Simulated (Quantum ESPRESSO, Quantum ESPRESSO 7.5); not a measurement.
## bismuthene, 1 layer: a series in biaxial strain

Wanted: a table for bismuthene, 1 layer against biaxial strain, and what can be fitted to it.

Main program and level: Quantum ESPRESSO 7.5; plane-wave DFT, PBE, GBRV ultrasoft pseudopotentials.

**1. The starting structure**

The cell holds 2 atoms: 2 Bi. Its edges and angles: a = 4.340 Å, b = 4.340 Å, c = 16.740 Å, α = 90.0°, β = 90.0°, γ = 120.0°. It derives from Bi. Vacuum lies along c.

Set-up: Cell and atoms are first relaxed; each strained cell is then held and the atoms relax in it. A periodic run with 15 Å of vacuum in the starting cell gives the vacuum levels, and bands follow along a path. The bands are repeated with spin-orbit coupling and fully relativistic files.

Members -2, -1, 0, 1 and 2 took the same steps and show in the table alone.

**2. Relaxing cell and ions of the reference**

What the set-up leaves free in this member is relaxed.

Contents of ref.relax.in:

```
&control
  prefix = 'ref.relax'
  outdir = './out'
  pseudo_dir = './pseudo'
  nstep = 80
  forc_conv_thr = 0.0004
  calculation = 'vc-relax'
  etot_conv_thr = 1e-06
/
&system
  ibrav = 0
  nat = 2
  ntyp = 1
  ecutwfc = 50
  ecutrho = 250
  occupations = 'smearing'
  smearing = 'fd'
  degauss = 0.004
/
&electrons
  conv_thr = 1e-09
  mixing_beta = 0.4
  electron_maxstep = 120
  mixing_mode = 'plain'
/
&ions
/
&cell
  cell_dofree = '2Dxy'
  press_conv_thr = 0.3
/
ATOMIC_SPECIES
  Bi  208.9804  bi_pbe_v1.uspp.F.UPF
CELL_PARAMETERS angstrom
  4.34000000000000 0.00000000000000 0.00000000000000
  -2.17000000000000 3.75855025242446 0.00000000000000
  0.00000000000000 0.00000000000000 16.74000000000000
ATOMIC_POSITIONS crystal
  Bi  0.666666666700 0.333333333300 0.448028673835
  Bi  0.333333333300 0.666666666700 0.551971326165
K_POINTS automatic
  12 12 1 0 0 0
```

Command:

```bash
> OMP_NUM_THREADS=1 mpirun -n 4 pw.x -nk 4 -in ref.relax.in > ref.relax.out
```

Log:

```text
Program PWSCF v.7.5 starts
[citation notice left out]

     Parallel version (MPI & OpenMP), running on       4 processor cores
     Number of MPI processes:                 4
     Threads/MPI process:                     1

     MPI processes distributed on     1 nodes
[...]
Current dimensions of program PWSCF are:
     Max number of different atomic species (ntypx) = 10
     Max number of k-points (npk) =  40000
     Max angular momentum in pseudopotentials (lmaxx) =  4
     Message from routine setup:
     using ibrav=0 with symmetry is DISCOURAGED, use correct ibrav instead

     K-points division:     npool     =       4
     Subspace diagonalization in iterative solution of the eigenvalue problem:
     a serial algorithm will be used

     G-vector sticks info
     --------------------
     sticks:   dense  smooth     PW     G-vecs:    dense   smooth      PW
     Sum        1159     925    265               123153    88139   13565

     Using Slab Decomposition

     bravais-lattice index     =            0
     lattice parameter (alat)  =       8.2014  a.u.
     unit-cell volume          =    1842.7319 (a.u.)^3
     number of atoms/cell      =            2
     number of atomic types    =            1
     number of electrons       =        30.00
     number of Kohn-Sham states=           19
     kinetic-energy cutoff     =      50.0000  Ry
     charge density cutoff     =     250.0000  Ry
     scf convergence threshold =      1.0E-09
     mixing beta               =       0.4000
     number of iterations used =            8  plain     mixing
     energy convergence thresh.=      1.0E-06
     force convergence thresh. =      4.0E-04
     press convergence thresh. =      3.0E-01
     Exchange-correlation= SLA  PW   PBE  PBE
                           (   1   4   3   4   0   0   0)
     nstep                     =           80

     celldm(1)=   8.201411  celldm(2)=   0.000000  celldm(3)=   0.000000
     celldm(4)=   0.000000  celldm(5)=   0.000000  celldm(6)=   0.000000

     crystal axes: (cart. coord. in units of alat)
               a(1) = (   1.000000   0.000000   0.000000 )
               a(2) = (  -0.500000   0.866025   0.000000 )
               a(3) = (   0.000000   0.000000   3.857143 )

     reciprocal axes: (cart. coord. in units 2 pi/alat)
               b(1) = (  1.000000  0.577350 -0.000000 )
               b(2) = (  0.000000  1.154701  0.000000 )
               b(3) = (  0.000000 -0.000000  0.259259 )

     PseudoPot. # 1 for Bi read from file:
     ./pseudo/bi_pbe_v1.uspp.F.UPF
     Pseudo is Ultrasoft + core correction, Zval = 15.0
     Generated by new atomic code, or converted to UPF format
     Using radial grid of  899 points,  6 beta functions with:
                l(1) =   0
                l(2) =   0
                l(3) =   1
                l(4) =   1
                l(5) =   2
                l(6) =   2
     Q(r) pseudized with  6 coefficients,  rinner =    1.000   1.000   1.000
                                                       1.000   1.000

     atomic species   valence    mass     pseudopotential
     Bi               15.00   208.98040     Bi( 1.00)

     12 Sym. Ops., with inversion, found

   Cartesian axes

     site n.     atom                  positions (alat units)
         1        Bi     tau(   1) = (   0.5000000   0.2886751   1.7281106  )
         2        Bi     tau(   2) = (  -0.0000000   0.5773503   2.1290323  )

     number of k points=    19  Fermi-Dirac smearing, width (Ry)=  0.0040
                       cart. coord. in units 2pi/alat
        k(    1) = (   0.0000000   0.0000000   0.0000000), wk =   0.0138889
        k(    2) = (   0.0000000   0.0962250   0.0000000), wk =   0.0833333
        k(    3) = (   0.0000000   0.1924501   0.0000000), wk =   0.0833333
        k(    4) = (   0.0000000   0.2886751   0.0000000), wk =   0.0833333
        k(    5) = (   0.0000000   0.3849002   0.0000000), wk =   0.0833333
        k(    6) = (   0.0000000   0.4811252   0.0000000), wk =   0.0833333
        k(    7) = (   0.0000000  -0.5773503   0.0000000), wk =   0.0416667
        k(    8) = (   0.0833333   0.1443376   0.0000000), wk =   0.0833333
        k(    9) = (   0.0833333   0.2405626   0.0000000), wk =   0.1666667
        k(   10) = (   0.0833333   0.3367877   0.0000000), wk =   0.1666667
[...]
k(   19) = (   0.3333333   0.5773503   0.0000000), wk =   0.0277778

     Dense  grid:   123153 G-vectors     FFT dimensions: (  45,  45, 160)

     Smooth grid:    88139 G-vectors     FFT dimensions: (  40,  40, 144)

     Estimated max dynamical RAM per process >     196.04 MB

     Estimated total dynamical RAM >     693.96 MB

     Check: negative core charge=   -0.000002

     Initial potential from superposition of free atoms

     starting charge      27.9999, renormalised to      30.0000

     negative rho (up, down):  8.810E-02 0.000E+00
     Starting wfcs are   18 randomized atomic wfcs +    1 random wfcs

     total cpu time spent up to now is        1.2 secs

     per-process dynamical memory:    87.8 Mb

     Self-consistent Calculation

     iteration #  1     ecut=    50.00 Ry     beta= 0.40
     Davidson diagonalization with overlap
     ethr =  1.00E-02,  avg # of iterations =  8.0

     negative rho (up, down):  8.229E-02 0.000E+00

     total cpu time spent up to now is        3.7 secs

     total energy              =    -370.40230424 Ry
     estimated scf accuracy    <       1.45982177 Ry

     iteration #  2     ecut=    50.00 Ry     beta= 0.40
[...]
negative rho (up, down):  8.301E-02 0.000E+00

[...]
total energy              =    -370.49781206 Ry
     estimated scf accuracy    <       0.13274594 Ry

     iteration #  3     ecut=    50.00 Ry     beta= 0.40
[...]
negative rho (up, down):  8.444E-02 0.000E+00

[...]
total energy              =    -370.53029046 Ry
     estimated scf accuracy    <       0.00566761 Ry

     iteration #  4     ecut=    50.00 Ry     beta= 0.40
[...]
negative rho (up, down):  8.571E-02 0.000E+00

[...]
total energy              =    -370.53166436 Ry
     estimated scf accuracy    <       0.00081617 Ry

     iteration #  5     ecut=    50.00 Ry     beta= 0.40
[...]
negative rho (up, down):  8.577E-02 0.000E+00

[...]
total energy              =    -370.53173304 Ry
     estimated scf accuracy    <       0.00009849 Ry

[...]
Davidson diagonalization with overlap
     ethr =  1.00E-06,  avg # of iterations =  3.0

     Threshold (ethr) on eigenvalues was too large:
     Diagonalizing with lowered threshold

     Davidson diagonalization with overlap
     ethr =  6.66E-09,  avg # of iterations =  4.0

     negative rho (up, down):  8.739E-02 0.000E+00

     total cpu time spent up to now is       61.1 secs

     total energy              =    -370.53179394 Ry
     estimated scf accuracy    <       0.00000078 Ry

[...]
iteration #  7     ecut=    50.00 Ry     beta= 0.40
[...]
negative rho (up, down):  8.737E-02 0.000E+00

[...]
End of self-consistent calculation

[...]
the Fermi energy is    -0.3013 ev

!    total energy              =    -370.53179398 Ry
     estimated scf accuracy    <          3.5E-11 Ry
     smearing contrib. (-TS)   =      -0.00000650 Ry
     internal energy E=F+TS    =    -370.53178749 Ry

     The total energy is F=E-TS. E is the sum of the following terms:
     one-electron contribution =    -757.22656476 Ry
     hartree contribution      =     385.64896935 Ry
     xc contribution           =    -129.17896701 Ry
     ewald contribution        =     130.22477493 Ry

     convergence has been achieved in   7 iterations

     negative rho (up, down):  8.737E-02 0.000E+00

     Forces acting on atoms (cartesian axes, Ry/au):

     atom    1 type  1   force =     0.00000000    0.00000000    0.00122244
     atom    2 type  1   force =    -0.00000000   -0.00000000   -0.00122244

     Total force =     0.001729     Total SCF correction =     0.000035

     Computing stress (Cartesian axis) and pressure

     negative rho (up, down):  8.737E-02 0.000E+00
          total   stress  (Ry/bohr**3)                   (kbar)     P=       -0.29
  -0.00000196  -0.00000000   0.00000000           -0.29       -0.00        0.00
  -0.00000000  -0.00000196   0.00000000           -0.00       -0.29        0.00
   0.00000000   0.00000000  -0.00000200            0.00        0.00       -0.29

     Energy error            =      1.7E-05 Ry
     Gradient error          =      1.2E-03 Ry/Bohr
     Cell gradient error     =      2.9E-01 kbar

     number of scf cycles    =   3
     number of bfgs steps    =   2

     enthalpy           old  =    -370.5317771989 Ry
     enthalpy           new  =    -370.5317939841 Ry

     CASE: enthalpy          _new < enthalpy          _old

     new trust radius        =       0.0041487959 bohr
     new conv_thr            =            3.1E-11 Ry

     new unit-cell volume =   1841.36349 a.u.^3 (   272.86192 Ang^3 )
     density =      2.54356 g/cm^3

CELL_PARAMETERS (angstrom)
   4.338388299  -0.000000000   0.000000000
  -2.169194150   3.757154479   0.000000000
   0.000000000   0.000000000  16.740000000

ATOMIC_POSITIONS (crystal)
Bi               0.6666666667        0.3333333333        0.4484122873
Bi               0.3333333333        0.6666666667        0.5515877127

[...]
NEW-OLD atomic charge density approx. for the potential
     New effective cutoffs (rho, wfc):  250.14   50.03

     Check: negative core charge=   -0.000002

     negative rho (up, down):  8.812E-02 0.000E+00

     total cpu time spent up to now is       74.4 secs

     per-process dynamical memory:    95.5 Mb

[...]
!    total energy              =    -370.53179894 Ry
[...]
Total force =     0.000247     Total SCF correction =     0.000026
[...]
number of bfgs steps    =   3
[...]
new trust radius        =       0.0004348205 bohr
[...]
!    total energy              =    -370.53179901 Ry
[...]
Total force =     0.000027     Total SCF correction =     0.000010
[...]
Self-consistent Calculation

     iteration #  1     ecut=    50.00 Ry     beta= 0.40
     Davidson diagonalization with overlap
     c_bands:  1 eigenvalues not converged
     c_bands:  2 eigenvalues not converged
     c_bands:  1 eigenvalues not converged
     c_bands:  1 eigenvalues not converged
     c_bands:  2 eigenvalues not converged
     ethr =  1.00E-06,  avg # of iterations = 20.0

     negative rho (up, down):  8.415E-02 0.000E+00

     total cpu time spent up to now is      113.4 secs

     total energy              =    -370.31883977 Ry
     estimated scf accuracy    <       1.63120464 Ry

[...]
iteration # 13     ecut=    50.00 Ry     beta= 0.40
[...]
negative rho (up, down):  8.802E-02 0.000E+00

[...]
End of self-consistent calculation

          k = 0.0000 0.0000 0.0000 ( 11009 PWs)   bands (ev):

   -23.2233 -23.2233 -23.0985 -23.0985 -23.0716 -22.9248 -22.9248 -22.9036
   -22.8112 -22.8112 -12.9511  -9.0477  -1.3809  -0.6119  -0.6119  -0.0525
     1.9474   2.9057   3.1879

          k = 0.0000 0.0963 0.0000 ( 10972 PWs)   bands (ev):

   -23.2224 -23.2177 -23.0981 -23.0949 -23.0694 -22.9272 -22.9254 -22.9048
   -22.8185 -22.8116 -12.8894  -9.0715  -1.3982  -1.3591  -0.7621   0.6202
     1.6625   2.0771   3.0152

          k = 0.0000 0.1925 0.0000 ( 10994 PWs)   bands (ev):

   -23.2198 -23.2015 -23.0981 -23.0844 -23.0620 -22.9343 -22.9280 -22.9077
   -22.8394 -22.8127 -12.7076  -9.1565  -2.3022  -1.3467  -1.1016   0.6538
     1.8303   2.3315   3.2532

          k = 0.0000 0.2888 0.0000 ( 10972 PWs)   bands (ev):

   -23.2163 -23.1758 -23.0993 -23.0682 -23.0484 -22.9458 -22.9352 -22.9111
   -22.8707 -22.8142 -12.4174  -9.3352  -3.0102  -1.4684  -1.4663   0.3495
     2.1710   2.5203   3.6111

          k = 0.0000 0.3850 0.0000 ( 11006 PWs)   bands (ev):

   -23.2128 -23.1437 -23.1003 -23.0480 -23.0302 -22.9614 -22.9478 -22.9230
   -22.8993 -22.8158 -12.0455  -9.6258  -3.4493  -1.7873  -1.7710   0.3743
     2.0693   2.5930   4.0496

          k = 0.0000 0.4813 0.0000 ( 11008 PWs)   bands (ev):

   -23.2102 -23.1163 -23.0947 -23.0256 -23.0097 -22.9804 -22.9645 -22.9569
   -22.9049 -22.8169 -11.6596  -9.9751  -3.6376  -2.1281  -1.9657   0.6092
     1.7645   2.5990   4.2497

[...]
the Fermi energy is    -0.3086 ev

!    total energy              =    -370.53180082 Ry
     estimated scf accuracy    <          7.2E-12 Ry
     smearing contrib. (-TS)   =      -0.00000640 Ry
     internal energy E=F+TS    =    -370.53179441 Ry

     The total energy is F=E-TS. E is the sum of the following terms:
     one-electron contribution =    -757.84515970 Ry
     hartree contribution      =     385.95693458 Ry
     xc contribution           =    -129.18084882 Ry
     ewald contribution        =     130.53727953 Ry

     convergence has been achieved in  13 iterations

     negative rho (up, down):  8.802E-02 0.000E+00

     Forces acting on atoms (cartesian axes, Ry/au):

     atom    1 type  1   force =     0.00000000    0.00000000   -0.00002810
     atom    2 type  1   force =     0.00000000    0.00000000    0.00002810

     Total force =     0.000040     Total SCF correction =     0.000018
     SCF correction compared to forces is large: reduce conv_thr to get better values

     Computing stress (Cartesian axis) and pressure

     negative rho (up, down):  8.802E-02 0.000E+00
          total   stress  (Ry/bohr**3)                   (kbar)     P=       -0.04
  -0.00000054  -0.00000000   0.00000000           -0.08       -0.00        0.00
   0.00000000  -0.00000054   0.00000000            0.00       -0.08        0.00
   0.00000000   0.00000000   0.00000032            0.00        0.00        0.05

[...]
=------------------------------------------------------------------------------=
   JOB DONE.
=------------------------------------------------------------------------------=
```

Wall time 2.4 min (4 MPI ranks of Arm Neoverse V2, shared host); peak memory 0.82 GiB; 9.4 min of CPU time.

Step by step:

```
step  energy less that of the first step (eV)  largest force (eV/Å)  volume (Å³)
   1                                   0.0000                0.0978       273.06
   2                                  -0.0004                0.0644       273.00
   3                                  -0.0006                0.0314       272.94
   4                                  -0.0006                0.0045       272.86
   5                                  -0.0006                0.0005       272.86
   6                                  -0.0007                0.0007       272.86
```

```
cell as run  before  after  change
      a (Å)   4.340  4.338  -0.0 %
      b (Å)   4.340  4.338  -0.0 %
```

The relaxed structure:

```
CELL_PARAMETERS angstrom
4.33838 0.00000 0.00000
-2.16919 3.75715 0.00000
0.00000 0.00000 16.74000
ATOMIC_POSITIONS crystal
Bi 0.66667 0.33333 0.44840
Bi 0.33333 0.66667 0.55160
```

 The last row is no step: it is a fresh SCF in the final cell with a new plane-wave basis, -0 meV from the row before.

This step gave:

* free energy: -5041.3420 eV
* Fermi energy: -0.3086 eV

(Part 1 of 7 ends here.)

[Logs are printed without paths, hosts, clocks, repeated set-up lines and the standing remarks that a program may print on its own settings, such as how far it seeks lower states.]

[Hosts, paths, dates, database ids (printed as entryN), source tags and the programs' standing remarks are cut or masked in the printed files.]

[Maps of the electrostatic potential energy from the unnamed code leave out the sawtooth potential of an applied field or a dipole correction, so their vacuum need not be flat; planar profiles and work functions include it.]
